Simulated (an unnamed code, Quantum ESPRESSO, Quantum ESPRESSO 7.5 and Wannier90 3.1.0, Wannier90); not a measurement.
**straight Ru chain, spacing 2.25 Å: Wannier functions and conductance**

Aim: a Wannier model and the conductance steps that follow from it, for this wire: straight Ru chain, spacing 2.25 Å.

Main program and level: Quantum ESPRESSO 7.5 and Wannier90 3.1.0; plane-wave DFT, LDA, GBRV ultrasoft pseudopotentials (cross-check by the unnamed code with PAW datasets).

## (1) The starting structure

The cell holds 1 atom: 1 Ru. Cell: a = 8.000 Å, b = 8.000 Å, c = 2.250 Å, α = 90.0°, β = 90.0°, γ = 90.0°. Vacuum lies along a and b. The structure's axis is c.

## (2) Ground state

Input file scf.in:

```
&control
  prefix = 'scf'
  outdir = './out'
  pseudo_dir = './pseudo'
  calculation = 'scf'
  tprnfor = .true.
/
&system
  ibrav = 0
  nat = 1
  ntyp = 1
  ecutwfc = 34
  ecutrho = 170
  occupations = 'smearing'
  smearing = 'mv'
  degauss = 0.005
/
&electrons
  conv_thr = 1e-07
  mixing_beta = 0.4
  electron_maxstep = 120
  mixing_mode = 'local-TF'
/
ATOMIC_SPECIES
  Ru  101.0700  ru_lda_v1.2.uspp.F.UPF
CELL_PARAMETERS angstrom
  8.00000000000000 0.00000000000000 0.00000000000000
  0.00000000000000 8.00000000000000 0.00000000000000
  0.00000000000000 0.00000000000000 2.25000000000000
ATOMIC_POSITIONS crystal
  Ru  0.000000000000 0.000000000000 0.000000000000
K_POINTS automatic
  1 1 32 0 0 0
```

The run is started by

```
$ OMP_NUM_THREADS=1 mpirun -n 4 pw.x -nk 2 -in scf.in > scf.out
```

What it wrote:

```text
Program PWSCF v.7.5 starts
[citation notice left out]

     Parallel version (MPI & OpenMP), running on       4 processor cores
     Number of MPI processes:                 4
     Threads/MPI process:                     1

     MPI processes distributed on     1 nodes
[...]
Current dimensions of program PWSCF are:
     Max number of different atomic species (ntypx) = 10
     Max number of k-points (npk) =  40000
     Max angular momentum in pseudopotentials (lmaxx) =  4
     Message from routine setup:
     using ibrav=0 with symmetry is DISCOURAGED, use correct ibrav instead

     K-points division:     npool     =       2
     R & G space division:  proc/nbgrp/npool/nimage =       2
     Subspace diagonalization in iterative solution of the eigenvalue problem:
     a serial algorithm will be used

     Parallelization info
     --------------------
     sticks:   dense  smooth     PW     G-vecs:    dense   smooth      PW
     Min        1546    1234    388                18166    12973    2332
     Max        1547    1235    389                18167    12974    2333
     Sum        3093    2469    777                36333    25947    4665

     Using Slab Decomposition

     bravais-lattice index     =            0
     lattice parameter (alat)  =      15.1178  a.u.
     unit-cell volume          =     971.7602 (a.u.)^3
     number of atoms/cell      =            1
     number of atomic types    =            1
     number of electrons       =        16.00
     number of Kohn-Sham states=           12
     kinetic-energy cutoff     =      34.0000  Ry
     charge density cutoff     =     170.0000  Ry
     scf convergence threshold =      1.0E-07
     mixing beta               =       0.4000
     number of iterations used =            8  local-TF  mixing
     Exchange-correlation= SLA  PZ   NOGX NOGC
                           (   1   1   0   0   0   0   0)

     celldm(1)=  15.117809  celldm(2)=   0.000000  celldm(3)=   0.000000
     celldm(4)=   0.000000  celldm(5)=   0.000000  celldm(6)=   0.000000

     crystal axes: (cart. coord. in units of alat)
               a(1) = (   1.000000   0.000000   0.000000 )
               a(2) = (   0.000000   1.000000   0.000000 )
               a(3) = (   0.000000   0.000000   0.281250 )

     reciprocal axes: (cart. coord. in units 2 pi/alat)
               b(1) = (  1.000000  0.000000  0.000000 )
               b(2) = (  0.000000  1.000000  0.000000 )
               b(3) = (  0.000000  0.000000  3.555556 )

     PseudoPot. # 1 for Ru read from file:
     ./pseudo/ru_lda_v1.2.uspp.F.UPF
     Pseudo is Ultrasoft + core correction, Zval = 16.0
     Generated by new atomic code, or converted to UPF format
     Using radial grid of  967 points,  6 beta functions with:
                l(1) =   0
                l(2) =   0
                l(3) =   1
                l(4) =   1
                l(5) =   2
                l(6) =   2
     Q(r) pseudized with  8 coefficients,  rinner =    1.300   1.300   1.300
                                                       1.300   1.300

     atomic species   valence    mass     pseudopotential
     Ru               16.00   101.07000     Ru( 1.00)

     16 Sym. Ops., with inversion, found

   Cartesian axes

     site n.     atom                  positions (alat units)
         1        Ru     tau(   1) = (   0.0000000   0.0000000   0.0000000  )

     number of k points=    17  Marzari-Vanderbilt smearing, width (Ry)=  0.0050
                       cart. coord. in units 2pi/alat
        k(    1) = (   0.0000000   0.0000000   0.0000000), wk =   0.0625000
        k(    2) = (   0.0000000   0.0000000   0.1111111), wk =   0.1250000
        k(    3) = (   0.0000000   0.0000000   0.2222222), wk =   0.1250000
        k(    4) = (   0.0000000   0.0000000   0.3333333), wk =   0.1250000
        k(    5) = (   0.0000000   0.0000000   0.4444444), wk =   0.1250000
        k(    6) = (   0.0000000   0.0000000   0.5555556), wk =   0.1250000
        k(    7) = (   0.0000000   0.0000000   0.6666667), wk =   0.1250000
        k(    8) = (   0.0000000   0.0000000   0.7777778), wk =   0.1250000
        k(    9) = (   0.0000000   0.0000000   0.8888889), wk =   0.1250000
        k(   10) = (   0.0000000   0.0000000   1.0000000), wk =   0.1250000
[...]
k(   17) = (   0.0000000   0.0000000  -1.7777778), wk =   0.0625000

     Dense  grid:    36333 G-vectors     FFT dimensions: (  64,  64,  18)

     Smooth grid:    25947 G-vectors     FFT dimensions: (  60,  60,  15)

     Estimated max dynamical RAM per process >      40.58 MB

     Estimated total dynamical RAM >     153.43 MB

     Initial potential from superposition of free atoms

     starting charge      15.0000, renormalised to      16.0000

     negative rho (up, down):  6.260E-02 0.000E+00
     Starting wfcs are   13 randomized atomic wfcs

     total cpu time spent up to now is        0.8 secs

     per-process dynamical memory:    18.6 Mb

     Self-consistent Calculation

     iteration #  1     ecut=    34.00 Ry     beta= 0.40
     Davidson diagonalization with overlap
     ethr =  1.00E-02,  avg # of iterations =  3.4

     negative rho (up, down):  1.064E-01 0.000E+00

     total cpu time spent up to now is        1.1 secs

     total energy              =    -193.93691307 Ry
     estimated scf accuracy    <       4.21441682 Ry

     iteration #  2     ecut=    34.00 Ry     beta= 0.40
[...]
negative rho (up, down):  1.068E-01 0.000E+00

[...]
total energy              =    -194.01015407 Ry
     estimated scf accuracy    <       0.55335281 Ry

     iteration #  3     ecut=    34.00 Ry     beta= 0.40
[...]
negative rho (up, down):  9.848E-02 0.000E+00

[...]
total energy              =    -194.07549395 Ry
     estimated scf accuracy    <       0.03103143 Ry

     iteration #  4     ecut=    34.00 Ry     beta= 0.40
[...]
negative rho (up, down):  8.549E-02 0.000E+00

[...]
total energy              =    -194.07708509 Ry
     estimated scf accuracy    <       0.00547609 Ry

     iteration #  5     ecut=    34.00 Ry     beta= 0.40
[...]
negative rho (up, down):  7.601E-02 0.000E+00

[...]
total energy              =    -194.07593795 Ry
     estimated scf accuracy    <       0.00335360 Ry

     iteration #  6     ecut=    34.00 Ry     beta= 0.40
[...]
negative rho (up, down):  6.583E-02 0.000E+00

[...]
total energy              =    -194.07613340 Ry
     estimated scf accuracy    <       0.00206678 Ry

     iteration #  7     ecut=    34.00 Ry     beta= 0.40
[...]
negative rho (up, down):  6.188E-02 0.000E+00

[...]
total energy              =    -194.07622624 Ry
     estimated scf accuracy    <       0.00015869 Ry

     iteration #  8     ecut=    34.00 Ry     beta= 0.40
[...]
negative rho (up, down):  5.936E-02 0.000E+00

[...]
total energy              =    -194.07620238 Ry
     estimated scf accuracy    <       0.00013027 Ry

     iteration #  9     ecut=    34.00 Ry     beta= 0.40
[...]
negative rho (up, down):  5.911E-02 0.000E+00

[...]
total energy              =    -194.07620629 Ry
     estimated scf accuracy    <       0.00002280 Ry

     iteration # 10     ecut=    34.00 Ry     beta= 0.40
[...]
negative rho (up, down):  5.920E-02 0.000E+00

[...]
total energy              =    -194.07620943 Ry
     estimated scf accuracy    <       0.00000116 Ry

     iteration # 11     ecut=    34.00 Ry     beta= 0.40
[...]
negative rho (up, down):  5.921E-02 0.000E+00

[...]
End of self-consistent calculation

          k = 0.0000 0.0000 0.0000 (  3219 PWs)   bands (ev):

   -74.9165 -44.7024 -44.7024 -43.9885  -8.0888  -3.9671  -3.9626  -3.8845
    -0.3325   0.1324   0.1324   2.3016

          k = 0.0000 0.0000 0.1111 (  3199 PWs)   bands (ev):

   -74.9125 -44.6993 -44.6993 -44.0157  -8.0122  -3.9541  -3.9497  -3.8593
    -0.6012  -0.6012   0.3593   0.3593

          k = 0.0000 0.0000 0.2222 (  3220 PWs)   bands (ev):

   -74.9006 -44.6903 -44.6903 -44.0959  -7.7845  -3.9160  -3.9119  -3.7836
    -1.0581  -1.0581   0.6983   0.6983

          k = 0.0000 0.0000 0.3333 (  3244 PWs)   bands (ev):

   -74.8812 -44.6756 -44.6756 -44.2252  -7.4123  -3.8534  -3.8494  -3.6568
    -1.5717  -1.5717   1.0390   1.0390

          k = 0.0000 0.0000 0.4444 (  3240 PWs)   bands (ev):

   -74.8550 -44.6556 -44.6556 -44.3971  -6.9063  -3.7679  -3.7641  -3.4779
    -2.1170  -2.1170   1.3848   1.3848

          k = 0.0000 0.0000 0.5556 (  3244 PWs)   bands (ev):

   -74.8230 -44.6312 -44.6312 -44.6034  -6.2829  -3.6619  -3.6584  -3.2442
    -2.6769  -2.6769   1.7473   1.7473

[...]
the Fermi energy is    -2.6431 ev

!    total energy              =    -194.07620963 Ry
     estimated scf accuracy    <       0.00000005 Ry
     smearing contrib. (-TS)   =      -0.00026839 Ry
     internal energy E=F+TS    =    -194.07594125 Ry

     The total energy is F=E-TS. E is the sum of the following terms:
     one-electron contribution =    -292.79586832 Ry
     hartree contribution      =     143.23239454 Ry
     xc contribution           =     -25.49219323 Ry
     ewald contribution        =     -19.02027425 Ry

     convergence has been achieved in  11 iterations

     negative rho (up, down):  5.921E-02 0.000E+00

     Forces acting on atoms (cartesian axes, Ry/au):

     atom    1 type  1   force =     0.00000000    0.00000000    0.00000000

     Total force =     0.000000     Total SCF correction =     0.000000

[...]
=------------------------------------------------------------------------------=
   JOB DONE.
=------------------------------------------------------------------------------=
```

It took 4.4 s on 4 MPI ranks of Intel Xeon Platinum 8488C (Sapphire Rapids), shared host; peak memory 0.34 GiB.

This step gave:

```
free energy  : -2640.5414 eV
Fermi energy : -2.643 eV
```

The run needed 11 iterations to bring the estimated error under 1e-07 Ry.

## (3) Full uniform mesh without symmetry

Wannier90 needs the states on a whole uniform mesh, listed point by point, without symmetry.

Input file nscf.in:

```
&control
  prefix = 'nscf'
  outdir = './out'
  pseudo_dir = './pseudo'
  calculation = 'nscf'
/
&system
  ibrav = 0
  nat = 1
  ntyp = 1
  ecutwfc = 34
  ecutrho = 170
  occupations = 'smearing'
  smearing = 'mv'
  degauss = 0.005
  nosym = .true.
  noinv = .true.
  nbnd = 37
/
&electrons
  conv_thr = 1e-08
  mixing_beta = 0.4
  electron_maxstep = 120
  mixing_mode = 'local-TF'
  diago_full_acc = .true.
/
ATOMIC_SPECIES
  Ru  101.0700  ru_lda_v1.2.uspp.F.UPF
CELL_PARAMETERS angstrom
  8.00000000000000 0.00000000000000 0.00000000000000
  0.00000000000000 8.00000000000000 0.00000000000000
  0.00000000000000 0.00000000000000 2.25000000000000
ATOMIC_POSITIONS crystal
  Ru  0.000000000000 0.000000000000 0.000000000000
K_POINTS crystal
16
  0.0000000000 0.0000000000 0.0000000000 0.0625
  0.0000000000 0.0000000000 0.0625000000 0.0625
  0.0000000000 0.0000000000 0.1250000000 0.0625
  0.0000000000 0.0000000000 0.1875000000 0.0625
  0.0000000000 0.0000000000 0.2500000000 0.0625
  0.0000000000 0.0000000000 0.3125000000 0.0625
  0.0000000000 0.0000000000 0.3750000000 0.0625
  0.0000000000 0.0000000000 0.4375000000 0.0625
  0.0000000000 0.0000000000 0.5000000000 0.0625
  0.0000000000 0.0000000000 0.5625000000 0.0625
  0.0000000000 0.0000000000 0.6250000000 0.0625
  0.0000000000 0.0000000000 0.6875000000 0.0625
  0.0000000000 0.0000000000 0.7500000000 0.0625
  0.0000000000 0.0000000000 0.8125000000 0.0625
  0.0000000000 0.0000000000 0.8750000000 0.0625
  0.0000000000 0.0000000000 0.9375000000 0.0625
```

The run is started by

```
$ cp -r out/scf.save out/nscf.save
$ cp out/scf.xml out/nscf.xml
$ OMP_NUM_THREADS=1 mpirun -n 4 pw.x -nk 1 -in nscf.in > nscf.out
```

What it wrote:

```text
[banner, memory and clock lines left out]
Program PWSCF v.7.5 starts
[citation notice left out]

[...]
bravais-lattice index     =            0
     lattice parameter (alat)  =      15.1178  a.u.
     unit-cell volume          =     971.7602 (a.u.)^3
     number of atoms/cell      =            1
     number of atomic types    =            1
     number of electrons       =        16.00
     number of Kohn-Sham states=           37
     kinetic-energy cutoff     =      34.0000  Ry
     charge density cutoff     =     170.0000  Ry
     Exchange-correlation= SLA  PZ   NOGX NOGC
                           (   1   1   0   0   0   0   0)

[...]
PseudoPot. # 1 for Ru read from file:
     ./pseudo/ru_lda_v1.2.uspp.F.UPF
     Pseudo is Ultrasoft + core correction, Zval = 16.0
     Generated by new atomic code, or converted to UPF format
     Using radial grid of  967 points,  6 beta functions with:
                l(1) =   0
                l(2) =   0
                l(3) =   1
                l(4) =   1
                l(5) =   2
                l(6) =   2
     Q(r) pseudized with  8 coefficients,  rinner =    1.300   1.300   1.300
                                                       1.300   1.300

     atomic species   valence    mass     pseudopotential
     Ru               16.00   101.07000     Ru( 1.00)

     No symmetry found

[...]
number of k points=    16  Marzari-Vanderbilt smearing, width (Ry)=  0.0050
[...]
Dense  grid:    36333 G-vectors     FFT dimensions: (  64,  64,  18)

     Smooth grid:    25947 G-vectors     FFT dimensions: (  60,  60,  15)

     The potential is recalculated from file :
     ./out/nscf.save/charge-density

     negative rho (up, down):  5.921E-02 0.000E+00
     Starting wfcs are   13 randomized atomic wfcs +   24 random wfcs

     Band Structure Calculation
     Davidson diagonalization with overlap

     ethr =  6.25E-11,  avg # of iterations = 35.8

     End of band structure calculation

          k = 0.0000 0.0000 0.0000 (  3219 PWs)   bands (ev):

   -74.9211 -44.7066 -44.7066 -43.9933  -8.0927  -3.9702  -3.9658  -3.8865
    -0.3365  -0.3365   0.1308   0.1308   2.2972   3.2725   4.9350   4.9350
     5.0877   5.6221   8.2088   8.2088   9.6653   9.8147  10.8981  10.8981
    12.1028  12.1291  12.4274  12.4274  12.6404  12.8491  17.9050  17.9050
    18.6376  18.6376  19.0639  19.4374  21.4847

          k = 0.0000 0.0000 0.2222 (  3220 PWs)   bands (ev):

   -74.9052 -44.6945 -44.6945 -44.1007  -7.7884  -3.9192  -3.9150  -3.7856
    -1.0615  -1.0615   0.6962   0.6962   2.4105   3.3821   5.0781   5.0781
     5.1905   5.7362   8.3913   8.3913   9.7556   9.9239  11.0412  11.0412
    12.1908  12.2452  12.5516  12.5516  12.7486  12.9587  18.0780  18.0780
    18.8299  18.8299  19.1783  19.5174  21.5222

[...]
the Fermi energy is    -2.6575 ev
     (compare with:    -2.6431 eV, computed in scf)

[...]
```

Wall time 6.4 s (4 MPI ranks); peak memory 0.22 GiB.

Numbers from this step:

* Fermi energy: -2.658 eV

The program's own clock; routines nest. Time by routine:

```tsv
routine	wall time (s)	calls
PWSCF	5.6	1
electrons	4.86	1
c_bands	4.86	1
cegterg	4.67	36
h_psi	2.86	624
vloc_psi	2.72	624
fftw	2.51	24656
cdiaghg	0.75	588
init_run	0.6	1
potinit	0.29	1
ffts	0.28	1
interpolate	0.28	1
hinit0	0.27	1
fft	0.23	6
```

## (4) Neighbour list from wannier90 -pp, with dis_win_max − E_F = 9.0

A first try, with customary settings: the .win file sets projections and windows, and states in the frozen window are kept exactly.

Input file wan_try.win:

```
num_wann = 9
num_bands = 37
num_iter = 200
num_print_cycles = 20
conv_tol = 1e-8
conv_window = 5
guiding_centres = true
dis_num_iter = 1500
dis_conv_tol = 1e-8
dis_win_min = -13.6431
dis_win_max = 6.3569
dis_froz_max = -1.1431
search_shells = 120
fermi_energy = -2.6431

transport = true
transport_mode = bulk
one_dim_axis = z
dist_cutoff = 17.9
dist_cutoff_mode = one_dim
tran_win_min = -4.0
tran_win_max = 2.0
tran_energy_step = 0.02

bands_plot = true
bands_num_points = 96
begin kpoint_path
G 0.0 0.0 0.0 Z 0.0 0.0 0.5
end kpoint_path

begin projections
Ru:s;p;d
end projections

begin unit_cell_cart
ang
  8.0000000000 0.0000000000 0.0000000000
  0.0000000000 8.0000000000 0.0000000000
  0.0000000000 0.0000000000 2.2500000000
end unit_cell_cart

begin atoms_frac
  Ru 0.0000000000 0.0000000000 0.0000000000
end atoms_frac

mp_grid = 1 1 16
begin kpoints
  0.0 0.0 0.0000000000
  0.0 0.0 0.0625000000
  0.0 0.0 0.1250000000
  0.0 0.0 0.1875000000
  0.0 0.0 0.2500000000
  0.0 0.0 0.3125000000
  0.0 0.0 0.3750000000
  0.0 0.0 0.4375000000
  0.0 0.0 0.5000000000
  0.0 0.0 0.5625000000
  0.0 0.0 0.6250000000
  0.0 0.0 0.6875000000
  0.0 0.0 0.7500000000
  0.0 0.0 0.8125000000
  0.0 0.0 0.8750000000
  0.0 0.0 0.9375000000
end kpoints
```

The run is started by

```
$ OMP_NUM_THREADS=1 wannier90.x -pp wan_try > wan_try.pp.log
```

## (5) Overlaps and projections

The follow-up step for that run.

Input file wan_try.p2w.in:

```
&inputpp
  prefix = 'nscf'
  outdir = './out'
  seedname = 'wan_try'
  write_mmn = .true.
  write_amn = .true.
  write_unk = .false.
/
```

The run is started by

```
$ OMP_NUM_THREADS=1 mpirun -n 4 pw2wannier90.x -in wan_try.p2w.in > wan_try.p2w.out
```

It took 2.9 s on 4 MPI ranks; peak memory 0.21 GiB; 11 s of CPU time.

(Part 1 of 6 ends here.)

[Logs are printed without paths, hosts, clocks, repeated set-up lines and the standing remarks that a program may print on its own settings, such as how far it seeks lower states.]

[Hosts, paths, dates, database ids (printed as entryN), source tags and the programs' standing remarks are cut or masked in the printed files.]

[Maps of the electrostatic potential energy from the unnamed code leave out the sawtooth potential of an applied field or a dipole correction, so their vacuum need not be flat; planar profiles and work functions include it.]
